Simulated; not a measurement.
## Simulated STM of 2 layers of PbTe on Mo(100)

What would an STM show on 2 layers of PbTe on Mo(100) at several biases?

Calculated with an electronic-structure code; plane-wave DFT, PBE-D3(BJ), built-in PAW, in the first sound run; inputs show where later runs differ.

## 1. The structure

The cell holds 12 atoms: 8 Mo, 2 Pb and 2 Te. Cell: a = 4.568 Å, b = 4.568 Å, c = 27.555 Å, α = 90.0°, β = 90.0°, γ = 90.0°. Vacuum lies along c.

## 2. Relaxing the slab

The structure is relaxed first, because levels and dipoles at a surface follow the positions of the outer atoms.

input.yaml

```yaml
crystal:
  lattice:
    - [4.56790981, 0.0, 0.0]
    - [0.0, 4.56790981, 0.0]
    - [0.0, 0.0, 27.555]
  atoms:
    - { symbol: Mo, position: [0.0, 0.5, 0.3084739612] }
    - { symbol: Mo, position: [0.5, 0.0, 0.3084739612] }
    - { symbol: Mo, position: [0.0, 0.0, 0.3656323716] }
    - { symbol: Mo, position: [0.5, 0.5, 0.3656323716] }
    - { symbol: Mo, position: [0.0, 0.5, 0.4227907821] }
    - { symbol: Mo, position: [0.5, 0.0, 0.4227907821] }
    - { symbol: Mo, position: [0.0, 0.0, 0.4799491925] }
    - { symbol: Mo, position: [0.5, 0.5, 0.4799491925] }
    - { symbol: Pb, position: [0.5, 0.5, 0.5743059336] }
    - { symbol: Te, position: [0.0, 0.0, 0.5743059336] }
    - { symbol: Pb, position: [0.0, 0.0, 0.6915260388] }
    - { symbol: Te, position: [0.5, 0.5, 0.6915260388] }
kpoints:
  mp_grid: { grid: [6, 6, 1] }
hamiltonian:
  xc: pbe
  dispersion: d3bj
scf:
  occupations: { method: fermi_dirac, width: 0.1 }
  convergence: { dr2_threshold: 1.0e-08 }
efield:
  axis: 3
  dipole_correction: true
  ramp_position: 0.97
  ramp_width: 0.06
relax:
  f_tol: 0.015
  max_steps: 90
  constraints: [{ sites: [0, 1, 2, 3] }]
output:
  write_potential: true
  write_density: true
  volumetric_format: npy
```

Run with:

```
> dft run input.yaml --threads 4 --pin off --max-ram 6144MiB --backend cpu --events-out ev --progress --plain --runs-dir out
```

Numbers of over 12 decimals in the logs are rounded to 6 here.

Log:

```text
Engine: dft, aarch64-unknown-linux-gnu
Pseudopotentials: kind: paw
Pseudopotential: Mo, paw, valence charge 14, recommended cutoff 420 eV (normal), Mo.paw
Pseudopotential: Pb, paw, valence charge 14, recommended cutoff 420 eV (normal), Pb.paw
Pseudopotential: Te, paw, valence charge 16, recommended cutoff 420 eV (normal), Te.paw
Functional definition: PBE
  parameter kappa = 0.804
  parameter beta = 0.066725
  exchange = pbe_x(kappa = kappa, mu = beta*pi^2/3)
  correlation = pbe_c(beta = beta)
Crystal: 12 atoms, lattice volume = 574.957 Å³
Basis set: ecut = 420 eV, 11253 PW (Γ), exchange–correlation on 64×64×384 points (8 copies of the dense FFT grid, shifted against one another)
Bands: 104, of which v1, the nominal top of the filled ones, is band 86 counted from 1 (85 counted from 0)
Symmetry: 8 space group operations
Space group: P4mm (ITA 99), of the structure as read, at distance tolerance 8.3e-5 Å
k-points: 10 of 36
Non-local potential: Mo, projectors of the file, l = 0: 3, l = 1: 2, l = 2: 2, l = 3: 1
Non-local potential: Pb, projectors of the file, l = 0: 2, l = 1: 2, l = 2: 2, l = 3: 2
Non-local potential: Te, projectors of the file, l = 0: 2, l = 1: 2, l = 2: 2, l = 3: 2
PAW form: soft (Blöchl's): semilocal exchange-correlation on the pseudo side does not see the compensation charge
PAW one-centre angular grid: Mo, 590 points (default); XC on 64 Gauss nodes
PAW one-centre angular grid: Pb, 590 points (default); XC on 64 Gauss nodes
PAW one-centre angular grid: Te, 590 points (default); XC on 64 Gauss nodes
Initial density: superposition of atomic densities (neutral atoms: chi_scale 0, normalization atom), corrected by the library's trained network
Initial wavefunctions: pseudopotential atomic-orbital guess
Functional: x = pbe(κ = 0.804, μ = 0.219515), c = pbe(β = 0.066725)
SCF iter   1: F=—  HF=-77419.291133 eV  |F-HF|=—  |Δ(HF+E_count)|=         —  Δρ=6.76e-3  dr2=1.35e0  ethr=1.77e-3  p=0.026 e·Å  D=8.11e-3 V/Å  ΔV_dip=-0.22 eV  dr2_dipole=3.42e-2  V_vac-E_F(+/−)=3.86/4.09 eV  ⟨swp⟩=8.2  Hψ=4561  notcnv=0
efield: sawtooth ramp at fractional position 0.9700 (set: `efield.ramp_position`, or a place that a band, a saddle search or an elastic batch's reference lends), width 0.0600; the density the first Hamiltonian is built on has a dipole p = 0.026 e·Å; the dipole correction subtracts the counter field D = 8.11e-3 V/Å, which shifts the + side's vacuum level by -0.22 eV against the − side's; the planar-averaged density in the ramp window peaks in size at 1.9e-5 e/Å³
preconditioner: auto → LDOS  [metal: Δε(μ)=0.097 eV  Ē_g=7.763 eV  σ=0.100 eV  W_gap=0.24  n_scr=114 (ndim 8)  ℏωp=14.5 eV  f_vac=0.482  D(μ)=10.94/eV (n_scr^D=60)  β→1.0]
SCF iter   2: F=—  HF=-77419.232692 eV  |F-HF|=—  |Δ(HF+E_count)|=   5.84e-2  Δρ=3.60e-3  dr2=2.24e-1  ethr=7.87e-4  p=0.001 e·Å  D=3.50e-4 V/Å  ΔV_dip=-0.01 eV  dr2_dipole=1.41e-2  V_vac-E_F(+/−)=3.83/3.84 eV  ⟨swp⟩=2.2  Hψ=1440  notcnv=0
SCF iter   3: F=—  HF=-77419.221031 eV  |F-HF|=—  |Δ(HF+E_count)|=   1.17e-2  Δρ=1.13e-3  dr2=2.13e-2  ethr=1.30e-4  p=0.004 e·Å  D=1.26e-3 V/Å  ΔV_dip=-0.03 eV  dr2_dipole=3.21e-4  V_vac-E_F(+/−)=3.83/3.87 eV  ⟨swp⟩=2.0  Hψ=1435  notcnv=0
SCF iter   4: F=—  HF=-77419.219263 eV  |F-HF|=—  |Δ(HF+E_count)|=   1.77e-3  Δρ=2.44e-4  dr2=8.31e-4  ethr=1.24e-5  p=0.000 e·Å  D=1.56e-4 V/Å  ΔV_dip=-0.00 eV  dr2_dipole=7.80e-5  V_vac-E_F(+/−)=3.83/3.84 eV  ⟨swp⟩=2.3  Hψ=1393  notcnv=0
SCF iter   5: F=—  HF=-77419.219168 eV  |F-HF|=—  |Δ(HF+E_count)|=   9.44e-5  Δρ=1.14e-4  dr2=1.78e-4  ethr=4.83e-7  p=-0.001 e·Å  D=-3.46e-4 V/Å  ΔV_dip=0.01 eV  dr2_dipole=1.55e-6  V_vac-E_F(+/−)=3.83/3.82 eV  ⟨swp⟩=2.6  Hψ=1751  notcnv=0
SCF iter   6: F=—  HF=-77419.219171 eV  |F-HF|=—  |Δ(HF+E_count)|=   2.61e-6  Δρ=3.11e-5  dr2=1.38e-5  ethr=1.04e-7  p=-0.002 e·Å  D=-5.45e-4 V/Å  ΔV_dip=0.02 eV  dr2_dipole=4.97e-6  V_vac-E_F(+/−)=3.83/3.82 eV  ⟨swp⟩=2.0  Hψ=1353  notcnv=0
SCF iter   7: F=—  HF=-77419.219887 eV  |F-HF|=—  |Δ(HF+E_count)|=   7.16e-4  Δρ=1.19e-5  dr2=1.45e-6  ethr=8.05e-9  p=-0.002 e·Å  D=-6.45e-4 V/Å  ΔV_dip=0.02 eV  dr2_dipole=1.76e-8  V_vac-E_F(+/−)=3.83/3.81 eV  ⟨swp⟩=2.0  Hψ=1452  notcnv=0
SCF iter   8: F=—  HF=-77419.219887 eV  |F-HF|=—  |Δ(HF+E_count)|=   7.40e-7  Δρ=3.79e-6  dr2=1.84e-7  ethr=8.40e-10  p=-0.002 e·Å  D=-6.81e-4 V/Å  ΔV_dip=0.02 eV  dr2_dipole=8.12e-9  V_vac-E_F(+/−)=3.83/3.81 eV  ⟨swp⟩=2.1  Hψ=1465  notcnv=0
SCF iter   9: F=—  HF=-77419.219887 eV  |F-HF|=—  |Δ(HF+E_count)|=   1.00e-7  Δρ=1.62e-6  dr2=3.43e-8  ethr=1.07e-10  p=-0.002 e·Å  D=-6.96e-4 V/Å  ΔV_dip=0.02 eV  dr2_dipole=2.50e-10  V_vac-E_F(+/−)=3.83/3.81 eV  ⟨swp⟩=2.1  Hψ=1464  notcnv=0
SCF iter  10: F=-77419.219887 eV  HF=-77419.219887 eV  |F-HF|=1.79e-9  |Δ(HF+E_count)|=   2.25e-8  Δρ=5.16e-7  dr2=3.03e-9  ethr=5.81e-12  p=-0.002 e·Å  D=-7.04e-4 V/Å  ΔV_dip=0.02 eV  dr2_dipole=2.57e-10  V_vac-E_F(+/−)=3.83/3.81 eV  ⟨swp⟩=9.9  Hψ=6681  notcnv=0
SCF 1 converged in 10 iterations: F = -77419.219887 eV  dr2 = 3.03e-9
  greatest PAW one-centre occupation: 0.998 electrons in one spin orbital (limit 2), on the Mo atom at site 7 (counted from 0), in its partial waves of l = 0
relax step   1: F+E_penalty+E_count = -77419.21988747 eV  Δ(F+E_penalty+E_count) = +0.000e0 eV  max|allowed force component| = 3.866e0 eV/Å  Δτ_max = 0.0000 Å  (10 SCF iters, accepted)
Initial density: handed on by an earlier stage of this run
Initial wavefunctions: those handed on with the density
iter 1 solved again at ethr=3.89e-4 eV; its pass at ethr=3.10e-3 eV (dr2=6.69e-1 eV) is discarded
SCF iter   1: F=—  HF=-77419.936021 eV  |F-HF|=—  |Δ(HF+E_count)|=         —  Δρ=7.49e-3  dr2=6.18e-1  ethr=3.89e-4  p=-0.002 e·Å  D=-7.05e-4 V/Å  ΔV_dip=0.02 eV  dr2_dipole=3.26e-2  V_vac-E_F(+/−)=3.84/3.82 eV  ⟨swp⟩=1.4  Hψ=3724  notcnv=0
efield: sawtooth ramp at fractional position 0.9700 (set: `efield.ramp_position`, or a place that a band, a saddle search or an elastic batch's reference lends), width 0.0600; the density the first Hamiltonian is built on has a dipole p = -0.002 e·Å; the dipole correction subtracts the counter field D = -7.05e-4 V/Å, which shifts the + side's vacuum level by +0.02 eV against the − side's; the planar-averaged density in the ramp window peaks in size at 2.5e-6 e/Å³
preconditioner: auto → LDOS  [metal: Δε(μ)=0.015 eV  Ē_g=7.789 eV  σ=0.100 eV  W_gap=0.04  n_scr=114 (ndim 8)  ℏωp=14.5 eV  f_vac=0.484  D(μ)=11.08/eV (n_scr^D=60)  β→1.0]
[...]
SCF iter   8: F=—  HF=-77419.925214 eV  |F-HF|=—  |Δ(HF+E_count)|=   1.48e-7  Δρ=2.38e-6  dr2=5.59e-8  ethr=3.41e-10  p=0.005 e·Å  D=1.63e-3 V/Å  ΔV_dip=-0.04 eV  dr2_dipole=1.40e-8  V_vac-E_F(+/−)=3.77/3.81 eV  ⟨swp⟩=2.0  Hψ=1804  notcnv=0
SCF iter   9: F=-77419.925214 eV  HF=-77419.925214 eV  |F-HF|=3.46e-9  |Δ(HF+E_count)|=   4.80e-8  Δρ=6.80e-7  dr2=4.11e-9  ethr=5.81e-12  p=0.005 e·Å  D=1.63e-3 V/Å  ΔV_dip=-0.04 eV  dr2_dipole=9.77e-12  V_vac-E_F(+/−)=3.77/3.81 eV  ⟨swp⟩=10.2  Hψ=7149  notcnv=0
SCF 3 converged in 9 iterations: F = -77419.925214 eV  dr2 = 4.11e-9
relax step   3: F+E_penalty+E_count = -77419.92521404 eV  Δ(F+E_penalty+E_count) = -4.637e-2 eV  max|allowed force component| = 2.250e-1 eV/Å  Δτ_max = 0.1927 Å  (9 SCF iters, accepted)
[...]
relax step   4: F+E_penalty+E_count = -77419.93758649 eV  Δ(F+E_penalty+E_count) = -1.237e-2 eV  max|allowed force component| = 6.432e-2 eV/Å  Δτ_max = 0.0460 Å  (9 SCF iters, accepted)
SCF iter   1: F=—  HF=-77419.937323 eV  |F-HF|=—  |Δ(HF+E_count)|=         —  Δρ=2.27e-4  dr2=2.23e-3  ethr=1.65e-5  p=0.008 e·Å  D=2.53e-3 V/Å  ΔV_dip=-0.07 eV  dr2_dipole=3.34e-4  V_vac-E_F(+/−)=3.74/3.81 eV  ⟨swp⟩=2.7  Hψ=1833  notcnv=0
efield: sawtooth ramp at fractional position 0.9700 (set: `efield.ramp_position`, or a place that a band, a saddle search or an elastic batch's reference lends), width 0.0600; the density the first Hamiltonian is built on has a dipole p = 0.008 e·Å; the dipole correction subtracts the counter field D = 2.53e-3 V/Å, which shifts the + side's vacuum level by -0.07 eV against the − side's; the planar-averaged density in the ramp window peaks in size at 3.6e-6 e/Å³
preconditioner: auto → LDOS  [metal: Δε(μ)=0.042 eV  Ē_g=7.842 eV  σ=0.100 eV  W_gap=0.10  n_scr=114 (ndim 8)  ℏωp=14.5 eV  f_vac=0.488  D(μ)=10.87/eV (n_scr^D=60)  β→1.0]
SCF iter   2: F=—  HF=-77419.937259 eV  |F-HF|=—  |Δ(HF+E_count)|=   6.37e-5  Δρ=1.19e-4  dr2=2.60e-4  ethr=1.29e-6  p=0.009 e·Å  D=2.71e-3 V/Å  ΔV_dip=-0.07 eV  dr2_dipole=2.65e-9  V_vac-E_F(+/−)=3.73/3.81 eV  ⟨swp⟩=1.5  Hψ=1274  notcnv=0
SCF iter   3: F=—  HF=-77419.937245 eV  |F-HF|=—  |Δ(HF+E_count)|=   1.43e-5  Δρ=5.06e-5  dr2=6.23e-5  ethr=1.51e-7  p=0.009 e·Å  D=2.71e-3 V/Å  ΔV_dip=-0.07 eV  dr2_dipole=2.50e-6  V_vac-E_F(+/−)=3.73/3.81 eV  ⟨swp⟩=2.0  Hψ=1386  notcnv=0
SCF iter   4: F=—  HF=-77419.937306 eV  |F-HF|=—  |Δ(HF+E_count)|=   6.12e-5  Δρ=8.09e-6  dr2=9.80e-7  ethr=3.62e-8  p=0.009 e·Å  D=2.74e-3 V/Å  ΔV_dip=-0.08 eV  dr2_dipole=6.18e-9  V_vac-E_F(+/−)=3.73/3.81 eV  ⟨swp⟩=2.0  Hψ=1358  notcnv=0
SCF iter   5: F=—  HF=-77419.937968 eV  |F-HF|=—  |Δ(HF+E_count)|=   6.62e-4  Δρ=2.70e-6  dr2=1.68e-7  ethr=5.70e-10  p=0.009 e·Å  D=2.76e-3 V/Å  ΔV_dip=-0.08 eV  dr2_dipole=1.87e-9  V_vac-E_F(+/−)=3.73/3.81 eV  ⟨swp⟩=2.1  Hψ=1503  notcnv=0
SCF iter   6: F=—  HF=-77419.937968 eV  |F-HF|=—  |Δ(HF+E_count)|=   4.47e-8  Δρ=8.41e-7  dr2=1.09e-8  ethr=9.79e-11  p=0.009 e·Å  D=2.77e-3 V/Å  ΔV_dip=-0.08 eV  dr2_dipole=1.32e-9  V_vac-E_F(+/−)=3.73/3.81 eV  ⟨swp⟩=2.1  Hψ=1400  notcnv=0
SCF iter   7: F=-77419.937968 eV  HF=-77419.937968 eV  |F-HF|=8.29e-10  |Δ(HF+E_count)|=   2.55e-9  Δρ=3.42e-7  dr2=1.64e-9  ethr=5.81e-12  p=0.009 e·Å  D=2.77e-3 V/Å  ΔV_dip=-0.08 eV  dr2_dipole=3.92e-10  V_vac-E_F(+/−)=3.73/3.81 eV  ⟨swp⟩=9.2  Hψ=6585  notcnv=0
SCF 5 converged in 7 iterations: F = -77419.937968 eV  dr2 = 1.64e-9
relax step   5: F+E_penalty+E_count = -77419.93796833 eV  Δ(F+E_penalty+E_count) = -3.818e-4 eV  max|allowed force component| = 9.215e-3 eV/Å  Δτ_max = 0.0119 Å  (7 SCF iters, accepted)
NSCF: frozen V_eff on 10 k-points
the band table was solved once a step of the walk had ended and its energy, with any forces and stress, was formed, with the checks that follow a solve (4410 applications of the Hamiltonian). They found nothing against the state; the energy, forces and stress were not computed again (output.eigenvalues in the input reference)
WARN: The output density's exchange-correlation potential varies sharply where the density is thin. Do not read a vacuum level from v_tot or v_xc, or from such a field of the output density. On a cell that repeats whose density bears no net charge and no dipole along the vacuum's axis use v_es (v_loc + v_h of the components); under efield.dipole_correction with no amplitude use v_es + v_field, which holds any externa [...]
SCF converged after 7 iterations
Free energy (F): -77419.937968 eV
Harris-Foulkes:  -77419.937968 eV  (|F-HF|=8.29e-10)
Internal energy: -77419.575976 eV  (E = F + TS)
E sigma→0 (E₀):  -77419.756972 eV
Entropy (-TS):   -0.361992 eV (-30.166 meV/atom)
Fermi energy:    4.686277 eV
Dipole field:    D = 0.002786 V/Å  (p = 0.008852 e·Å, saw-weighted, corrected)
Work function:   Φ+ = 3.7314 eV   Φ− = 3.8082 eV
Levels:          The Fermi level and band energies are counted from a zero that moves with the ramp; work functions are not
--- Per-component energies (eV) ---
  E_band       = -3134.908450
  E_kinetic    = 4445.677424
  E_local      = -197675.414428  (includes V_loc(G=0)·N_el)
  E_nonlocal   = 1229.917501
  E_hartree    = 96866.911556
  E_xc         = -2145.169427
  E_vxc        = -2287.641879  (∫ρ·V_xc dr)
  E_paw        = -55746.594936  (= ΣΔE_a)
  E_vpaw       = -2581.579673  (= ΣTr[D̂ρ^β])
  E_aug_tail   = 0.000070  (compensation charges beyond the density's cutoff)
  E_efield     = 0.000012  (sawtooth field / dipole correction)
  E_vefield    = 0.323132  (∫n·V_field dr)
  E_ewald      = 75610.535716
  E_disp       = -5.439464  (pairwise vdW)
  E_smearing   = -0.361992  (= −TS)
  E_closure    = -0.000000  (closes the sum)
  Σ components = -77419.937968   (vs F -77419.937968, Δ=0.00e0)
--- Forces (eV/Å), atoms counted from 1 ---
  atom   1  Mo    -0.00000000     0.00000000     2.24555223
  atom   2  Mo     0.00000000     0.00000000     2.24555223
  atom   3  Mo    -0.00000000     0.00000000    -2.21356862
  atom   4  Mo    -0.00000000     0.00000000    -2.27025251
  atom   5  Mo     0.00000000     0.00000000    -0.00318232
  atom   6  Mo     0.00000000     0.00000000    -0.00318232
  atom   7  Mo     0.00000000     0.00000000     0.00577073
  atom   8  Mo     0.00000000     0.00000000    -0.00342484
  atom   9  Pb    -0.00000000     0.00000000     0.00395630
  atom  10  Te    -0.00000000     0.00000000    -0.00253348
  atom  11  Pb    -0.00000000     0.00000000     0.00453896
  atom  12  Te     0.00000000     0.00000000    -0.00921530
  max |Σ_I F_I| component: 1.10e-5 eV/Å
--- Band table (eV; the first three rows and the last of 10) ---
  k-point 0: bands = [... 82 lower, 4.2411, 4.2411, 4.5087, 4.7011, 5.0001, 5.3348, 5.3348, 6.1138, ... 14 higher]
  k-point 1: bands = [... 82 lower, 4.2991, 4.4039, 4.4219, 4.7392, 4.9990, 5.3868, 5.4697, 5.6839, ... 14 higher]
  k-point 2: bands = [... 82 lower, 4.1054, 4.3551, 4.4138, 4.4195, 4.6962, 4.9389, 5.0092, 5.2295, ... 14 higher]
  k-point 9: bands = [... 82 lower, 4.5075, 4.5100, 4.5569, 4.5569, 5.1942, 5.4165, 5.7064, 5.7064, ... 14 higher]
--- Relaxed structure (5 steps of the walk, 5 accepted, 0 SCFs on fresh bases) ---
  F+E_penalty+E_count = -77419.93796833 eV   max|allowed force component| = 9.215e-3 eV/Å
  atoms:
    - { symbol: Mo, position: [0.0, 0.5, 0.3084739612] }
    - { symbol: Mo, position: [0.5, 0.0, 0.3084739612] }
    - { symbol: Mo, position: [0.0, 0.0, 0.3656323716] }
    - { symbol: Mo, position: [0.5, 0.5, 0.3656323716] }
    - { symbol: Mo, position: [0, 0.5, 0.423253] }
    - { symbol: Mo, position: [0.5, 0.0, 0.423253] }
    - { symbol: Mo, position: [0, 0.0, 0.474659] }
    - { symbol: Mo, position: [0.5, 0.5, 0.470112] }
    - { symbol: Pb, position: [0.5, 0.5, 0.572499] }
    - { symbol: Te, position: [0, 0.0, 0.575890] }
    - { symbol: Pb, position: [0, 0.0, 0.690318] }
    - { symbol: Te, position: [0.5, 0.5, 0.684042] }
```

It took 67 s on 4 threads of Arm Neoverse V2, shared host; peak memory 1.6 GiB.

Step by step:

```
step  energy less that of the first step (eV)  largest force component (eV/Å)
   1                                   0.0000                          3.8665
   2                                  -0.6590                          0.5820
   3                                  -0.7053                          0.2250
   4                                  -0.7177                          0.0643
   5                                  -0.7181                          0.0092
```

The run keeps the 8 symmetry operations that it works with, so distortions that break them were not tested.

The atoms that moved most (Å):

```
atom     dx     dy      dz  length
 Mo8  0.000  0.000  -0.271   0.271
Te12  0.000  0.000  -0.206   0.206
 Mo7  0.000  0.000  -0.146   0.146
 Pb9  0.000  0.000  -0.050   0.050
Te10  0.000  0.000   0.044   0.044
Pb11  0.000  0.000  -0.033   0.033
 Mo5  0.000  0.000   0.013   0.013
 Mo6  0.000  0.000   0.013   0.013
```

Numbers from this step:

* energy at zero smearing: -77419.7570 eV
* work function, upper face: 3.731 eV
* work function, lower face: 3.808 eV
* dipole along the normal: 0.008852 e·Å
* step between the vacuum levels: -0.07677 eV

The relaxation took 5 steps and lowered the energy by 0.72 eV; the largest force on the free atoms ends at 0.0092 eV/Å.

The work function of the upper face is 3.73 eV.

[end of part 1 of 3]

[Logs are printed without paths, hosts, clocks, repeated set-up lines and the standing remarks that a program may print on its own settings, such as how far it seeks lower states.]

[Hosts, paths, dates, database ids (printed as entryN), source tags and the programs' standing remarks are cut or masked in the printed files.]
